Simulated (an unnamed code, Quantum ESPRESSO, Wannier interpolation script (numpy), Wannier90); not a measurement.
# 1T BiTeBr monolayer: Hall conductivities by two programs, part 2 of 2

Aim: run one cell of 1T BiTeBr monolayer through two programs and see how far the Hall conductivities agree.

unnamed code, and Quantum ESPRESSO with Wannier90; PBE, plane waves, spinors with spin–orbit coupling; Wannier interpolation.

So far. Step 7 (Interpolation on dense meshes): The model follows the run's bands within 1.9 eV of the Fermi energy to 19 meV r.m.s. and 72 meV at worst, inside the 50 and 400 meV that were set as limits. Step 7 (Interpolation on dense meshes): On the meshes from coarse to fine the spin Hall component z:xy at 300 K reads -0.011, -0.013 and -0.013 (hbar/e) e²/h. The value is small.

### Step 8. SCF on spinors, Quantum ESPRESSO

Level of this step: PBE plane-wave DFT on spinors with spin-orbit coupling, PseudoDojo norm-conserving fully relativistic potentials (Quantum ESPRESSO).

The second program starts from the same cell.

File scf.in:

```
&control
  calculation = 'scf', prefix = 'w', outdir = './tmp', pseudo_dir = './pseudo'
/
&system
  ibrav = 0, nat = 3, ntyp = 3
  ecutwfc = 68
  occupations = 'smearing', smearing = 'fd', degauss = 0.003675
  nbnd = 47
  noncolin = .true., lspinorb = .true.
/
&electrons
  conv_thr = 1e-09, mixing_beta = 0.4, mixing_mode = 'plain', electron_maxstep = 100
/
CELL_PARAMETERS angstrom
 4.34845057 0.00000000 0.00000000
 -2.17422529 3.76586866 -0.00000000
 0.00000000 -0.00000000 16.19000000
ATOMIC_SPECIES
 Bi 1.0 Bi.upf
 Te 1.0 Te.upf
 Br 1.0 Br.upf
ATOMIC_POSITIONS crystal
 Bi 0.00000000 0.00000000 0.50151771
 Te 0.33333333 0.66666667 0.60934965
 Br 0.66666667 0.33333333 0.38913266
K_POINTS automatic
 6 6 1 0 0 0
```

Run with:

```bash
> OMP_NUM_THREADS=1 mpirun -n 4 pw.x -nk 4 -in scf.in > scf.out
```

Output:

```text
[excerpt: banner, timings and solver notes left out]
Program PWSCF v.7.5 starts
     bravais-lattice index     =            0
     lattice parameter (alat)  =       8.2174  a.u.
     unit-cell volume          =    1789.1352 (a.u.)^3
     number of atoms/cell      =            3
     number of atomic types    =            3
     number of electrons       =        38.00
     number of Kohn-Sham states=           47
[...]
Called by electrons:
     Called by c_bands:
     Called by *egterg:
     Called by h_psi:
     General routines
     Parallel routines
=------------------------------------------------------------------------------=
   JOB DONE.
=------------------------------------------------------------------------------=
=------------------------------------------------------------------------------=
   JOB DONE.
=------------------------------------------------------------------------------=
[key lines of the parts left out:]
!    total energy              =    -404.98262152 Ry
the Fermi energy is    -0.7889 ev
convergence has been achieved in  11 iterations
```

Numbers from this step:

```yaml
fermi_energy: -0.7889 eV
```

The run, held to time reversal, converged; its Fermi energy lies at -0.79 eV on this program's zero.

### Step 9. States on the Wannier mesh

This interface needs every point of a uniform mesh, without symmetry, and many empty states for the outer window.

File nscf.in:

```
&control
  calculation = 'nscf', prefix = 'w', outdir = './tmp', pseudo_dir = './pseudo', verbosity = 'low'
/
&system
  ibrav = 0, nat = 3, ntyp = 3
  ecutwfc = 68
  occupations = 'smearing', smearing = 'fd', degauss = 0.003675
  nbnd = 101
  noncolin = .true., lspinorb = .true.
  nosym = .true., noinv = .true.
/
&electrons
  conv_thr = 1e-09, mixing_beta = 0.4, mixing_mode = 'plain', electron_maxstep = 100, diago_full_acc = .true.
/
CELL_PARAMETERS angstrom
 4.34845057 0.00000000 0.00000000
 -2.17422529 3.76586866 -0.00000000
 0.00000000 -0.00000000 16.19000000
ATOMIC_SPECIES
 Bi 1.0 Bi.upf
 Te 1.0 Te.upf
 Br 1.0 Br.upf
ATOMIC_POSITIONS crystal
 Bi 0.00000000 0.00000000 0.50151771
 Te 0.33333333 0.66666667 0.60934965
 Br 0.66666667 0.33333333 0.38913266
K_POINTS crystal
16
 0.0000000000 0.0000000000 0.0000000000 0.06250000
 0.0000000000 0.2500000000 0.0000000000 0.06250000
 0.0000000000 0.5000000000 0.0000000000 0.06250000
 ... (the rest of the uniform mesh)
```

Run with:

```bash
> OMP_NUM_THREADS=1 mpirun -n 4 pw.x -nk 4 -in nscf.in > nscf.out
```

Output:

```text
[excerpt: banner, timings and solver notes left out]
[banner, memory and clock lines left out]
     bravais-lattice index     =            0
     lattice parameter (alat)  =       8.2174  a.u.
     unit-cell volume          =    1789.1352 (a.u.)^3
     number of atoms/cell      =            3
     number of atomic types    =            3
     number of electrons       =        38.00
     number of Kohn-Sham states=          101
     kinetic-energy cutoff     =      68.0000  Ry
     charge density cutoff     =     272.0000  Ry
[...]
9.1467   9.2021   9.7221   9.7545  10.0825  10.1328  10.3283  10.3592
    10.5442  10.5545  10.7512  10.7742  10.9069  10.9403  11.4124  11.4963
    11.7923  11.8244  12.0074  12.0333  12.3829  12.4040  12.6022  12.6095
    12.9093  12.9749  13.4005  13.4662  13.9192  13.9590  14.0585  14.0752
    14.2990  14.3346  14.9280  15.0377  15.4986
     the Fermi energy is    -0.8241 ev
     (compare with:    -0.7889 eV, computed in scf)
     XML data file, pseudopotentials, collected wavefunctions
```

### Step 10. Overlaps, projections and spin matrices

Overlaps between neighbouring points give spreads and the position operator; the spin matrices serve the spin current.

File pw2wan.in:

```
&inputpp
  outdir = './tmp', prefix = 'w', seedname = 'w'
  write_mmn = .true., write_amn = .true., write_spn = .true., spn_formatted = .true.
/
```

Run with:

```bash
> OMP_NUM_THREADS=1 mpirun -n 4 pw2wannier90.x -in pw2wan.in > pw2wannier90.out
```

Output:

```text
[excerpt: banner, timings and solver notes left out]
[banner, memory and clock lines left out]
     Reading nscf_save data
     ./tmp/w.save/
     IMPORTANT: XC functional enforced from input :
     Exchange-correlation= PBE
                           (   1   4   3   4   0   0   0)
     Any further DFT definition will be discarded
     Please, verify this is what you really want
     Reading collected, re-writing distributed wavefunctions
      Spin CASE ( non-collinear )
  Wannier mode is: standalone
  -----------------
  *** Reading nnkp
  -----------------
[...]
0.000000    0.000000    1.867242  1  1  1    1.000000
[... cut ...]
  *** Compute  A projections
  Number of local k points =       16
  AMN calculated
  ---------------
  *** Compute  M
  ---------------
  Number of local k points =       16
  MMN calculated
  ------------------
  *** Compute  Spin
  ------------------
  Number of local k points =       16
  SPIN calculated
  *** Orbital terms are not computed
  *** SHC terms are not computed
  ----------------
  *** Write bands
  ----------------
  *** Plot info is not printed
  *** Parity info is not printed
  ------------
  *** Stop pp
  ------------
     Internal routines:
     Internal routines:
```

### Step 11. Wannier90

The subspace is chosen for smoothness across the zone with the frozen states kept; with no localisation steps the functions are the projections of the trial orbitals on that subspace.

File w.win:

```
num_wann = 24
num_bands = 81
exclude_bands = 1-20
dis_win_max = 14.87
dis_froz_max = 1.76
dis_num_iter = 40
dis_conv_tol = 1e-7
dis_mix_ratio = 0.8
num_iter = 0
conv_tol = 1e-6
conv_window = 4
num_print_cycles = 50
guiding_centres = true
spinors = true
spn_formatted = true
write_u_matrices = true
begin projections
f=0.000000,0.000000,0.501518:s;p
f=0.333333,0.666667,0.609350:s;p
f=0.666667,0.333333,0.389133:s;p
end projections
begin unit_cell_cart
ang
 4.34845057 0.00000000 0.00000000
 -2.17422529 3.76586866 -0.00000000
 0.00000000 -0.00000000 16.19000000
end unit_cell_cart
begin atoms_frac
Bi 0.00000000 0.00000000 0.50151771
Te 0.33333333 0.66666667 0.60934965
Br 0.66666667 0.33333333 0.38913266
end atoms_frac
mp_grid = 4 4 1
begin kpoints
 0.0000000000 0.0000000000 0.0000000000
 0.0000000000 0.2500000000 0.0000000000
 0.0000000000 0.5000000000 0.0000000000
 ... (the rest of the uniform mesh)
end kpoints
```

Run with:

```bash
> OMP_NUM_THREADS=1 mpirun -n 4 wannier90.x w > wannier90.out
```

Output:

```text
[excerpt: banners, tables of k-points and intermediate centres left out]
                                    SYSTEM
                                    ------
                              Lattice Vectors (Ang)
                    a_1     4.348451   0.000000   0.000000
                    a_2    -2.174225   3.765869  -0.000000
                    a_3     0.000000  -0.000000  16.190000
                   Unit Cell Volume:     265.12248  (Ang^3)
                        Reciprocal-Space Vectors (Ang^-1)
                    b_1     1.444925   0.834228   0.000000
[...]
 All done: wannier90 exiting
```

Read from the output:

```yaml
gauge_invariant_spread: 30.39 Å²
diagonal_spread: 0.02358 Å²
off_diagonal_spread: 14.45 Å²
total_spread: 44.86 Å²
```

Interpolated by postw90 (geninterp) along a path through the zone, the model misses the run's bands near the Fermi energy by 15 meV r.m.s. (53 meV at most).

### Step 12. Berry-phase sums

The same sums are made on Wannier90's model.

A script takes Wannier90's subspace and gauge as they are, with no iterations of its own, and reads the exact spin matrices. Pairs of states closer than 0.02 eV are damped in the spin and orbital sums (the key broadening serves the optics alone). Meshes are rounded to multiples of the Wannier mesh, and the results are averaged over the point group, which imposes its zeros and equalities. The cell holds 16.2 Å along the normal, vacuum included. Logs give S/cm of that cell; tables and results give the sheet's conductance, and components with a current or field along the normal have no meaning.

File berry.in:

```
seed = w
model = wannier90
reduce_mesh = true
fermi_energy = -0.82656
temperature = 300
threads = 4
meshes = 44 44 1  92 92 1  140 140 1
outer_window = -15.46 14.87
frozen_window = -15.46 1.76
broadening = 0.2
plane = -0.5 -0.5 -0.0  1 0 0  0 1 0
plane_points = 61
```

Run with:

```bash
> python berry.py berry.in
```

Output:

```text
Wannier interpolation of Berry-phase quantities

 bands 81, functions 24, k-points 16 (4 4 1), neighbours 8
 states in the outer window: 76 to 80; frozen: 20 to 22
 subspace: Omega_I = 30.3868 A^2 [...]; least singular value of the projections 5.91e-01; [...]; share on the trial orbitals 0.9597
 total spread 44.8581 A^2
   n      centre (A)                     spread (A^2)
   1    0.0000    0.0000    8.1216     1.4507
   2    0.0000    0.0000    8.1216     1.4507
   3    0.0000    0.0000    8.1931     2.5978
   4    0.0000    0.0000    8.1931     2.5978
   5    0.0000    0.0175    8.1514     2.5179
   6    0.0000    0.0175    8.1514     2.5179
[...]
sums are averaged over 12 operations of the point group (6 with time reversal)
 model ready after 0 s

 anomalous Hall conductivity at the Fermi level (S/cm)
   mesh            T = 0: yz          zx          xy    |  T: yz          zx          xy       seconds   points summed
   44   44    1          0.0         0.0         0.0  |         0.0         0.0         0.0       0.6      1936
   92   92    1          0.0         0.0         0.0  |         0.0         0.0         0.0       0.3       896
  140  140    1          0.0         0.0         0.0  |         0.0         0.0         0.0       0.7      1920
 mesh 44 44 1: spin Hall z:xy x:yz y:zx       3.0       3.6       5.3; orbital       1.6       2.7      28.9; Nernst   0.000   0.000   0.000
 mesh 92 92 1: spin Hall z:xy x:yz y:zx       3.1       3.6       5.3; orbital       1.7       2.7      28.9; Nernst   0.000   0.000   0.000
 mesh 140 140 1: spin Hall z:xy x:yz y:zx       3.1       3.6       5.3; orbital       1.7       2.7      28.9; Nernst   0.000   0.000   0.000
 largest part removed by the averaging on the shifted mesh 44 44 1 (noise of model and mesh): ahc 0, shc 0, ohc 0

 at the Fermi level, T = 300 K: states below 18.000, density of states 0.000 /eV a cell
[...]
plasma energies xx yy zz (eV):    0.000    0.000    0.000
[...]
spin Hall conductivity ((hbar/e) S/cm); rows current, columns field
   x         0.9        0.0        0.0
             0.0       -0.9        3.6
             0.0       -5.3        0.0
   y         0.0       -0.9       -3.6
            -0.9        0.0        0.0
             5.3        0.0        0.0
   z         0.0        3.1        0.0
            -3.1        0.0        0.0
             0.0        0.0        0.0
 orbital (atom-centred) Hall conductivity ((hbar/e) S/cm); rows current, columns field
   x        10.9        0.0        0.0
             0.0      -10.9        2.7
             0.0      -28.9        0.0
   y         0.0      -10.9       -2.7
           -10.9        0.0        0.0
            28.9        0.0        0.0
   z         0.0        1.7        0.0
            -1.7        0.0        0.0
             0.0        0.0        0.0
[...]
curvature map on 61 x 61 points: largest |Omega| x y z (A^2)        3.1        3.1        4.6

 done after 3 s
```

Wall time 3.8 s (4 threads); peak memory 0.12 GiB.

The model follows the run's bands within 1.93 eV of the Fermi energy to 15 meV r.m.s. and 53 meV at worst, inside the 50 and 400 meV that were set as limits.

On the meshes from coarse to fine the spin Hall component z:xy at 300 K reads 0.013, 0.013 and 0.013 (hbar/e) e²/h. The value is small.

### Step 13. Side by side

Potentials: norm-conserving in the unnamed code, norm-conserving in Quantum ESPRESSO (PseudoDojo in both, but not the same files for Bi and Te). Cutoffs 870 and 925.2 eV, self-consistent meshes 6×6×1 and 6×6×1, smearing 0.05 and 0.05 eV.

| quantity | unnamed code | Quantum ESPRESSO |
| --- | --- | --- |
| spin Hall conductivity ((hbar/e) e²/h) | -0.013 | 0.013 |
| miss along the path near the Fermi energy, r.m.s. (eV) | 0.01903 | 0.0152 |

The runs together. The spin Hall conductivity by shift of the Fermi energy, zero at the neutral filling; values in (hbar/e) e²/h:

| shift of the Fermi energy (eV) | unnamed code | Quantum ESPRESSO |
| --- | --- | --- |
| -1.50 | -0.159 | -0.33 |
| -1.35 | 0.331 | 0.747 |
| -1.20 | 1.07 | 1.23 |
| -1.05 | 1.34 | 1.39 |
| -0.95 | 1.33 | 1.45 |
| -0.80 | 1.27 | 1.34 |
| -0.65 | 1.58 | 1.58 |
| -0.50 | 1.28 | 1.48 |
| -0.35 | 0.039 | 0.108 |
| -0.20 | -0.013 | 0.013 |
| -0.05 | -0.013 | 0.013 |
| 0.00 | -0.013 | 0.013 |
| 0.05 | -0.013 | 0.013 |
| 0.20 | -0.013 | 0.013 |
| 0.35 | -0.038 | 0.004 |
| 0.50 | -0.102 | -0.091 |
| 0.65 | 0.09 | 0.028 |
| 0.80 | 0.389 | 0.271 |
| 0.95 | 0.258 | 0.464 |
| 1.05 | 0.235 | 0.317 |
| 1.20 | 0.272 | 0.301 |
| 1.35 | 0.283 | 0.305 |
| 1.50 | 0.172 | 0.24 |

### Step 14. Summary of results

```json
{"spin Hall conductivity, the unnamed code": "-0.013 (hbar/e) e²/h", "spin Hall conductivity, Quantum ESPRESSO": "0.013 (hbar/e) e²/h", "direct gap between filled and empty bands": "open", "Z₂ index of the sheet": "0"}
```

**Reading.** At the Fermi energy the spin Hall values are small in both programs, -0.013 and 0.013. The Z₂ index is 0: no edge states are protected by time reversal. The zeros of the two scans lie at different places in the gap, so features outside it appear shifted against each other. Both models are summed by one script on like meshes, so this tests the states and the Wannier functions, not the sum. The spin operators differ too: projected for the unnamed code, exact for Quantum ESPRESSO. The orbital Hall values in the logs, 0.002 and 0.007, use the same shells but different trial orbitals. Only the intrinsic part is computed; wherever there are carriers, scattering adds side-jump and skew parts of either sign.

[Logs and program files are shortened in this print: banners, set-up blocks, solver, clock and traceback lines can be left out without a mark of their own.]

[Logs are printed without paths, hosts, clocks, repeated set-up lines and the standing remarks that a program may print on its own settings, such as how far it seeks lower states.]

[Hosts, paths, dates, database ids (printed as entryN), source tags and the programs' standing remarks are cut or masked in the printed files.]

[Where a cell is said to come from a database of computed structures, the database is the Materials Project.]

[Lattice constants of own cells that a recipe calls measured were typed without a cited source.]
